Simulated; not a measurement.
# Dielectric response of AlAs (110) films, part 4 of 5

How well do thin zincblende AlAs (110) films screen a perpendicular field?

Plane-wave DFT, PBE, built-in PAW (the session's first sound run).

So far. Step 14 (Response with the atoms held, 16 atoms, units 8): The induced dipole is that of a conductor 15.45 Å thick. Step 15 (Relaxing the film, 24 atoms, units 12): The gap is 0.92 eV, with the valence edge 5.21 eV and the conduction edge 4.29 eV under the upper vacuum level.

## Step 17: The relaxed film, single point, 24 atoms, units 12

The next thickness, treated alike, so that differences show the interior and the faces cancel.

input.yaml

```yaml
crystal:
  lattice:
    - [4.00222438, 0.0, 0.0]
    - [0.0, 5.66, 0.0]
    - [0.0, 0.0, 40.0122340983]
  atoms:
    - { symbol: Al, position: [0.5, 0.5670284324, 0.2318223345] }
    - { symbol: As, position: [0.0, 0.7739414369, 0.2134228215] }
    - { symbol: Al, position: [0.0, -0.0157085322, 0.2679040434] }
    - { symbol: As, position: [0.5, 0.2389996687, 0.2712720625] }
    - { symbol: Al, position: [0.5, 0.4902656181, 0.3222627309] }
    - { symbol: As, position: [0.0, 0.7456578997, 0.3206521451] }
    - { symbol: Al, position: [0.0, -0.0105548443, 0.3720564468] }
    - { symbol: As, position: [0.5, 0.2424908707, 0.3729480381] }
    - { symbol: Al, position: [0.5, 0.4906943728, 0.4237695091] }
    - { symbol: As, position: [0.0, 0.7435505917, 0.4232871559] }
    - { symbol: Al, position: [0.0, -0.0096172932, 0.4743284085] }
    - { symbol: As, position: [0.5, 0.2432517108, 0.4746749572] }
    - { symbol: Al, position: [0.5, 0.4903827086, 0.52567159] }
    - { symbol: As, position: [0.0, 0.7432517143, 0.5253250362] }
    - { symbol: Al, position: [0.0, -0.0093056154, 0.5762304901] }
    - { symbol: As, position: [0.5, 0.2435506029, 0.5767128393] }
    - { symbol: Al, position: [0.5, 0.4894451669, 0.6279435539] }
    - { symbol: As, position: [0.0, 0.7424908856, 0.6270519602] }
    - { symbol: Al, position: [0.0, -0.0097343655, 0.6777372709] }
    - { symbol: As, position: [0.5, 0.2456579155, 0.6793478557] }
    - { symbol: Al, position: [0.5, 0.4842914769, 0.7320959598] }
    - { symbol: As, position: [0.0, 0.7389996804, 0.7287279399] }
    - { symbol: Al, position: [0.0, 0.0670284496, 0.7681776682] }
    - { symbol: As, position: [0.5, 0.2739414482, 0.7865771823] }
kpoints:
  mp_grid: { grid: [8, 6, 1] }
hamiltonian:
  xc: pbe
scf:
  occupations: { method: fixed }
  convergence: { dr2_threshold: 1.0e-09 }
efield:
  axis: 3
  dipole_correction: true
  ramp_position: 0.97
  ramp_width: 0.06
output:
  eigenvalues: true
  dos: { projected: true, e_range: [-7, 7] }
  write_potential: true
  write_density: true
  volumetric_format: npy
checkpoint:
  write: end12.run
  compress: false
  write_wavefunctions: false
```

Run with:

```sh
$ dft run input.yaml --threads 4 --pin off --max-ram 8192MiB --backend cpu --events-out ev --progress --plain --runs-dir out
```

Numbers of over 12 decimals in the logs are rounded to 6 here.

The program printed:

```text
[...]
Crystal: 24 atoms, lattice volume = 906.381 Å³
Basis set: ecut = 420 eV, 17815 PW (Γ)
Bands: 132, of which v1, the nominal top of the filled ones, is band 108 counted from 1 (107 counted from 0)
Symmetry: 2 space group operations
k-points: 20 of 48 (time reversal used)
[...]
k-point 0: bands = [... 104 lower, 1.6567, 1.6688, 1.7594, 1.7926, 3.2553, 3.4770, 3.6276, 3.7261, ... 20 higher]
  k-point 1: bands = [... 104 lower, 1.5093, 1.5126, 1.5616, 1.5679, 3.3867, 3.6021, 3.8790, 4.0822, ... 20 higher]
  k-point 2: bands = [... 104 lower, 1.1634, 1.1676, 1.2757, 1.3084, 3.6992, 3.8364, 4.0947, 4.1122, ... 20 higher]
  k-point 19: bands = [... 104 lower, 0.8682, 0.8682, 1.1737, 1.1738, 3.5252, 3.5252, 4.1756, 4.1757, ... 20 higher]
[key lines of the parts left out:]
SCF converged after 11 iterations
Free energy (F): -64733.307149 eV
Fermi energy:    1.792638 eV
Dipole field:    D = -0.000003 V/Å  (p = -0.000013 e·Å, saw-weighted, corrected)
Work function:   Φ+ = 5.2125 eV   Φ− = 5.2124 eV
```

Elapsed: 2.3 min, on 4 threads of Arm Neoverse V1, shared host; peak memory 3.9 GiB; 9.1 min of CPU time.

Running mean over 2.001 Å of the planar mean; the ramp of the sawtooth is left out. Table of electron's electrostatic potential energy less the highest filled level by z:

| z (Å) | electron's electrostatic potential energy less the highest filled level (eV) |
| --- | --- |
| 4 | 5.21 |
| 6 | 5.15 |
| 8 | 1.71 |
| 10 | -1.86 |
| 12 | -1.07 |
| 14 | -1.21 |
| 16 | -1.17 |
| 18 | -1.21 |
| 20 | -1.18 |
| 22 | -1.21 |
| 24 | -1.17 |
| 26 | -1.21 |
| 28 | -1.07 |
| 30 | -1.86 |
| 32 | 1.67 |
| 34 | 5.15 |
| 36 | 5.21 |

The gap is 0.92 eV, with the valence edge 5.21 eV and the conduction edge 4.29 eV under the upper vacuum level.

## Step 18: Atoms held, 24 atoms, units 12, field 0.1 V/Å

Edit input.yaml of step 17 so:

```diff
@@ -36,3 +36,3 @@
   occupations: { method: fixed }
-  convergence: { dr2_threshold: 1.0e-09 }
+  convergence: { dr2_threshold: 1.0e-10 }
 efield:
@@ -42,5 +42,4 @@
   ramp_width: 0.06
+  amplitude: 0.1
 output:
-  eigenvalues: true
-  dos: { projected: true, e_range: [-7, 7] }
   write_potential: true
@@ -48,5 +47 @@
   volumetric_format: npy
-checkpoint:
-  write: end12.run
-  compress: false
-  write_wavefunctions: false
```

The program printed:

```text
[...]
Crystal: 24 atoms, lattice volume = 906.381 Å³
Basis set: ecut = 420 eV, 17815 PW (Γ)
Bands: 132, of which v1, the nominal top of the filled ones, is band 108 counted from 1 (107 counted from 0)
Symmetry: 2 space group operations
k-points: 20 of 48 (time reversal used)
[...]
k-point 0: bands = [... 104 lower, 1.6575, 1.6694, 1.7406, 1.8395, 3.2368, 3.4757, 3.6045, 3.7451, ... 20 higher]
  k-point 1: bands = [... 104 lower, 1.4893, 1.5418, 1.5445, 1.6365, 3.3659, 3.6094, 3.8726, 4.0181, ... 20 higher]
  k-point 2: bands = [... 104 lower, 1.1649, 1.2133, 1.2575, 1.3777, 3.6602, 3.8662, 4.0667, 4.0962, ... 20 higher]
  k-point 19: bands = [... 104 lower, 0.8458, 0.9188, 1.0798, 1.2698, 3.4359, 3.6089, 4.1588, 4.1889, ... 20 higher]
[key lines of the parts left out:]
SCF converged after 15 iterations
Free energy (F): -64733.321391 eV
Fermi energy:    1.839454 eV
Dipole field:    D = 0.056869 V/Å  (p = 0.284855 e·Å, saw-weighted, corrected)
```

The job ended after 2.5 min (4 threads; peak memory 3.8 GiB).

The dipole is 0.285 e·Å, and the gap on the mesh 0.782 eV.

## Step 19: Single point, 24 atoms, units 12, field -0.1 V/Å

Edit input.yaml of step 18 so:

```diff
@@ -42,3 +42,3 @@
   ramp_width: 0.06
-  amplitude: 0.1
+  amplitude: -0.1
 output:
```

The program printed:

```text
[...]
Crystal: 24 atoms, lattice volume = 906.381 Å³
Basis set: ecut = 420 eV, 17815 PW (Γ)
Bands: 132, of which v1, the nominal top of the filled ones, is band 108 counted from 1 (107 counted from 0)
Symmetry: 2 space group operations
k-points: 20 of 48 (time reversal used)
[...]
k-point 0: bands = [... 104 lower, 1.6575, 1.6694, 1.7406, 1.8395, 3.2368, 3.4757, 3.6045, 3.7451, ... 20 higher]
  k-point 1: bands = [... 104 lower, 1.4894, 1.5418, 1.5445, 1.6365, 3.3659, 3.6094, 3.8726, 4.0181, ... 20 higher]
  k-point 2: bands = [... 104 lower, 1.1650, 1.2133, 1.2575, 1.3777, 3.6602, 3.8662, 4.0667, 4.0962, ... 20 higher]
  k-point 19: bands = [... 104 lower, 0.8458, 0.9188, 1.0798, 1.2699, 3.4359, 3.6089, 4.1589, 4.1889, ... 20 higher]
[key lines of the parts left out:]
SCF converged after 15 iterations
Free energy (F): -64733.321390 eV
Fermi energy:    1.839457 eV
Dipole field:    D = -0.056868 V/Å  (p = -0.284848 e·Å, saw-weighted, corrected)
```

The job ended after 2.5 min (4 threads; peak memory 3.9 GiB).

The dipole is -0.285 e·Å, and the gap on the mesh 0.782 eV.

## Step 20: Response with the atoms held, 24 atoms, units 12

This step: plane-wave DFT, PBE, built-in PAW; response to a field along the normal, atoms held.

Local field over the applied field, running mean. From the potentials at -0.1 and 0.1 V/Å; running mean over 2.001 Å, taken twice. The local field over applied field by z:

z (Å), local field over applied field and a bar:
```
        4      0.998 ##############################
        5      0.984 ##############################
        6      0.907 ###########################
        7      0.686 ####################
        8      0.367 #########
        9      0.141 ##
       10      0.082 
       11      0.095 
       12      0.099 #
       13      0.097 
       14      0.101 #
       15      0.104 #
       16      0.104 #
       17      0.104 #
       18      0.105 #
       19      0.105 #
       20      0.104 #
       21      0.105 #
       22      0.105 #
       23      0.104 #
       24      0.104 #
       25      0.104 #
       26      0.101 #
       27      0.097 
       28      0.099 #
       29      0.095 
       30      0.082 
       31      0.139 ##
       32      0.364 #########
       33      0.682 ####################
       34      0.905 ###########################
       35      0.984 ##############################
```

The induced dipole is that of a conductor 22.75 Å thick.

## Step 21: Field on, atoms free, 24 atoms, units 12, field 0.05 V/Å

This step: plane-wave DFT, PBE, built-in PAW.

The same pair of relaxations in the field for this thickness.

Edit input.yaml of step 19 so:

```diff
@@ -42,3 +42,6 @@
   ramp_width: 0.06
-  amplitude: -0.1
+  amplitude: 0.05
+relax:
+  f_tol: 0.0006
+  max_steps: 70
 output:
```

The program printed:

```text
[...]
Crystal: 24 atoms, lattice volume = 906.381 Å³
Basis set: ecut = 420 eV, 17815 PW (Γ), exchange–correlation on 54×80×540 points (8 copies of the dense FFT grid, shifted against one another)
Bands: 132, of which v1, the nominal top of the filled ones, is band 108 counted from 1 (107 counted from 0)
Symmetry: 2 space group operations
k-points: 20 of 48 (time reversal used)
[...]
- { symbol: Al, position: [0.5, 0.489441, 0.627951] }
    - { symbol: As, position: [0.0, 0.742491, 0.627045] }
    - { symbol: Al, position: [0.0, -0.00969254, 0.677755] }
    - { symbol: As, position: [0.5, 0.245698, 0.679331] }
    - { symbol: Al, position: [0.5, 0.484327, 0.732109] }
    - { symbol: As, position: [0.0, 0.739062, 0.728722] }
    - { symbol: Al, position: [0.0, 0.067105, 0.768199] }
    - { symbol: As, position: [0.5, 0.274067, 0.786571] }
[key lines of the parts left out:]
SCF converged after 8 iterations
Free energy (F): -64733.310413 eV
Fermi energy:    1.804632 eV
Dipole field:    D = 0.028968 V/Å  (p = 0.145099 e·Å, saw-weighted, corrected)
```

Run time: 4.5 min. Hardware: 4 threads; peak memory 3.1 GiB.

Hardly anything moved in the relaxation; the energy changed by under 0.2 meV an atom.

The relaxation took 3 steps and lowered the energy by 6.8e-5 eV; the largest force on the free atoms ends at 1.8e-4 eV/Å.

The dipole is 0.145 e·Å, and the gap on the mesh 0.873 eV.

## Step 22: Relaxing in the field, 24 atoms, units 12, field -0.05 V/Å

The opposite sign, again from the field-free geometry; the difference of the two cancels what relaxes without a field.

Edit input.yaml of step 21 so:

```diff
@@ -42,3 +42,3 @@
   ramp_width: 0.06
-  amplitude: 0.05
+  amplitude: -0.05
 relax:
```

The program printed:

```text
[...]
Crystal: 24 atoms, lattice volume = 906.381 Å³
Basis set: ecut = 420 eV, 17815 PW (Γ), exchange–correlation on 54×80×540 points (8 copies of the dense FFT grid, shifted against one another)
Bands: 132, of which v1, the nominal top of the filled ones, is band 108 counted from 1 (107 counted from 0)
Symmetry: 2 space group operations
k-points: 20 of 48 (time reversal used)
[...]
- { symbol: Al, position: [0.5, 0.489421, 0.627934] }
    - { symbol: As, position: [0.0, 0.742476, 0.627068] }
    - { symbol: Al, position: [0.0, -0.00974322, 0.677729] }
    - { symbol: As, position: [0.5, 0.245650, 0.679369] }
    - { symbol: Al, position: [0.5, 0.484316, 0.732088] }
    - { symbol: As, position: [0.0, 0.738968, 0.728738] }
    - { symbol: Al, position: [0.0, 0.066981, 0.768159] }
    - { symbol: As, position: [0.5, 0.273827, 0.786587] }
[key lines of the parts left out:]
SCF converged after 8 iterations
Free energy (F): -64733.310413 eV
Fermi energy:    1.804632 eV
Dipole field:    D = -0.028968 V/Å  (p = -0.145099 e·Å, saw-weighted, corrected)
```

It took 4.3 min on 4 threads; peak memory 3.1 GiB.

No atom moved by 0.005 Å in the relaxation.

The relaxation took 3 steps and lowered the energy by 6.8e-5 eV; the largest force on the free atoms ends at 1.8e-4 eV/Å.

The dipole is -0.145 e·Å, and the gap on the mesh 0.873 eV.

## Step 23: Response with the atoms relaxed, 24 atoms, units 12

This step: plane-wave DFT, PBE, built-in PAW; response to a field along the normal, atoms relaxed.

Numbers from this step:

* equivalent conductor thickness p/(ε₀AE): 23.18 Å
* inner field over outer field: 0.08633
* local ε in the middle: 11.58

Local field over the applied field, running mean. From the potentials at -0.05 and 0.05 V/Å; running mean over 2.001 Å, taken twice. The local field over applied field by z:

| z (Å) | local field over applied field |
| --- | --- |
| 4 | 0.998 |
| 5 | 0.984 |
| 6 | 0.906 |
| 7 | 0.695 |
| 8 | 0.376 |
| 9 | 0.110 |
| 10 | 0.0371 |
| 11 | 0.0797 |
| 12 | 0.0975 |
| 13 | 0.0836 |
| 14 | 0.0790 |
| 15 | 0.0858 |
| 16 | 0.0876 |
| 17 | 0.0838 |
| 18 | 0.0833 |
| 19 | 0.0857 |
| 20 | 0.0869 |
| 21 | 0.0857 |
| 22 | 0.0833 |
| 23 | 0.0838 |
| 24 | 0.0876 |
| 25 | 0.0858 |
| 26 | 0.0790 |
| 27 | 0.0836 |
| 28 | 0.0974 |
| 29 | 0.0800 |
| 30 | 0.0374 |
| 31 | 0.108 |
| 32 | 0.372 |
| 33 | 0.692 |
| 34 | 0.904 |
| 35 | 0.984 |

The induced dipole is that of a conductor 23.18 Å thick.

## Step 24: Electronic ε from the series

This step: plane-wave DFT, PBE, built-in PAW; permittivity from the thickness series, atoms held.

Each added layer adds t(1 − 1/ε) to the dipole term, so the slope against thickness gives ε without a choice of where the film ends.

Numbers from this step:

```yaml
slope: 0.8949
intercept_of_the_fit: 2.230 Å
eps_of_the_interior: 9.519
```

The equivalent conductor thickness by distance between the outer atoms:

| distance between the outer atoms (Å) | equivalent conductor thickness (Å) |
| --- | --- |
| 8.63 | 9.96 |
| 14.78 | 15.5 |
| 22.93 | 22.8 |

By hand, from the thinnest and the thickest film: slope = (22.754 − 9.956) / (22.933 − 8.632) = 0.895, so ε = 1/(1 − 0.895) = 9.51.

## Step 25: Static ε from the series

This step: plane-wave DFT, PBE, built-in PAW; permittivity from the thickness series, atoms relaxed.

The same fit for the relaxed films. The nearer its slope lies to 1, the more ε hangs on small errors.

This step gave:

```
slope                : 0.9134
intercept of the fit : 2.235 Å
ε of the interior    : 11.54
```

The equivalent conductor thickness by distance between the outer atoms:

| distance between the outer atoms (Å) | equivalent conductor thickness (Å) |
| --- | --- |
| 8.63 | 10.1 |
| 22.93 | 23.2 |

By hand, from the thinnest and the thickest film: slope = (23.181 − 10.119) / (22.933 − 8.632) = 0.913, so ε = 1/(1 − 0.913) = 11.5. One nm of such a film has the capacitance of 3.9/11.5 = 0.34 nm of SiO₂ (its equivalent oxide thickness).

## Step 26: The bulk crystal

This step: plane-wave DFT, PBE, built-in PAW.

System of this step: zincblende AlAs. Symmetry: F-43m, No. 216, cubic system. Conventional cell: a = 5.660 Å, b = 5.660 Å, c = 5.660 Å, α = 90.00°, β = 90.00°, γ = 90.00°. Nearest to Al lie 4 As at 2.45 Å. Nearest to As lie 4 Al at 2.45 Å. Farther neighbours are not listed.

Band edges are better read in the bulk than in a thin slab, where confinement and surface states shift them. The bulk run gives them against its mean potential.

input.yaml

```yaml
crystal:
  lattice:
    - [0.0, 2.83, 2.83]
    - [2.83, 0.0, 2.83]
    - [2.83, 2.83, 0.0]
  atoms:
    - { symbol: Al, position: [0.0, 0.0, 0.0] }
    - { symbol: As, position: [0.25, 0.25, 0.25] }
kpoints:
  mp_grid: { grid: [10, 10, 10] }
  band_path: { path: [VBM, CBM], npoints: 1 }
hamiltonian:
  xc: pbe
scf:
  occupations: { method: fixed }
  convergence: { dr2_threshold: 1.0e-09 }
output:
  eigenvalues: true
checkpoint:
  write: bulk.run
  compress: false
  write_wavefunctions: false
```

The program printed:

```text
[...]
Crystal: 2 atoms, lattice volume = 45.330 Å³
Basis set: ecut = 420 eV, 893 PW (Γ)
Bands: 13, of which v1, the nominal top of the filled ones, is band 9 counted from 1 (8 counted from 0)
Symmetry: 24 space group operations
[...]
k-points: 47 of 1000 (time reversal used)
[...]
SCF iter   1: F=—  HF=-5394.603525 eV  |F-HF|=—  |Δ(HF+E_count)|=         —  Δρ=1.69e-3  dr2=2.38e-3  ethr=1.77e-3  ⟨swp⟩=4.8  Hψ=3153  notcnv=0  defer=87
[...]
SCF iter   6: F=-5394.602691 eV  HF=-5394.602691 eV  |F-HF|=7.87e-10  |Δ(HF+E_count)|=  4.83e-10  Δρ=6.49e-7  dr2=2.22e-10  ethr=5.56e-12  ⟨swp⟩=4.1  Hψ=2418  notcnv=0
SCF 1 converged in 6 iterations: F = -5394.602691 eV  dr2 = 2.22e-10
[...]
SCF converged after 6 iterations
Free energy (F): -5394.602691 eV
[...]
Internal energy: -5394.602691 eV  (E = F + TS)
E sigma→0 (E₀):  -5394.602691 eV
Fermi energy:    6.370804 eV
[...]
--- Band table (eV; the first three rows and the last of 47) ---
  k-point 0: bands = [... 5 lower, -5.4951, 6.3708, 6.3708, 6.3708, 8.4284, 10.6757, 10.6757, 10.6757]
  k-point 1: bands = [... 5 lower, -5.3968, 5.3403, 6.2639, 6.2639, 9.0657, 10.8670, 10.8670, 10.8790]
  k-point 2: bands = [... 5 lower, -5.1150, 3.7503, 6.0226, 6.0226, 9.1429, 11.2138, 11.2138, 12.0594]
  k-point 46: bands = [... 5 lower, -3.5016, 1.2517, 3.2939, 3.6062, 10.1241, 11.1395, 12.7602, 13.4115]
```

Elapsed: 2 s, on 4 threads; peak memory 0.31 GiB; 6.2 s of CPU time.

Numbers from this step:

```yaml
gap_on_the_k_mesh: 1.445 eV
gap_along_the_path: 1.445 eV
smallest_direct_gap_along_the_path: 2.058 eV
gap_the_smaller_of_path_and_mesh: 1.445 eV
```

The gap is 1.44 eV.

## Step 27: Band edges against the vacuum, levels PBE

This step: plane-wave DFT, PBE, built-in PAW; band edges against the vacuum, bulk levels by PBE.

System of this step: AlAs (110), 12 units. The cell holds 24 atoms: 12 Al and 12 As. Its edges and angles: a = 4.002 Å, b = 5.660 Å, c = 40.012 Å, α = 90.0°, β = 90.0°, γ = 90.0°. It derives from AlAs (zincblende AlAs). Vacuum lies along c.

The averaged potential in the middle of the thickest slab ties the bulk's levels to the vacuum level.

align.yaml

```yaml
surface:
  bulk: { run: bulk.run }
  slab: { run: end12.run, axis: 3 }
  face: plus
  period: 2.00111
```

Run with:

```sh
$ dft align-bands align.yaml -- --threads 4 --pin off
```

The program printed:

```text
plus face
ionisation energy 5.156 eV
electron affinity 3.712 eV
  bulk: levels by pbe on the potential of pbe; from 19.01 to 21.01 Å its average varies by 0.0554 eV and climbs by -0.0000; the bulk's density to 1.97 % (its layers are strained against the bulk's: take a thicker slab or side, or run the bulk at their strain)
  vacuum: slopes by 0.0000 eV/Å; line-up 6.4120 eV
  the slab's own level stands -0.056 eV from the bulk's
  of the slab's run: its band edges are its mesh's, and a band can turn off it. A run with kpoints.band_path: { path: [VBM, CBM], npoints: 1 } finds the zone's; the potential's macroscopic average varies by 0.0554 eV from 19.006 to 21.007 Å, more than 0.03 eV: the crystal is too thin there to have an interior, or the window reaches out of it, or the period is not the layers'
```

Wall time 0.07 s (4 threads).

Numbers from this step:

```
ionisation energy : 5.156 eV
electron affinity : 3.712 eV
slab level shift  : -0.05614 eV
```

Check by hand: ionisation energy less affinity, 5.16 − (3.71) = 1.44 eV, is the bulk gap at this level.

The program warns that the averaged potential varies by 0.06 eV in the slab's middle, which these edges carry as an error.

(Continued in part 5 of 5.)

[Logs are printed without paths, hosts, clocks, repeated set-up lines and the standing remarks that a program may print on its own settings, such as how far it seeks lower states.]

[Hosts, paths, dates, database ids (printed as entryN), source tags and the programs' standing remarks are cut or masked in the printed files.]

[Maps of the electrostatic potential energy from the program leave out the sawtooth potential of an applied field or a dipole correction, so their vacuum need not be flat; planar profiles and work functions include it.]
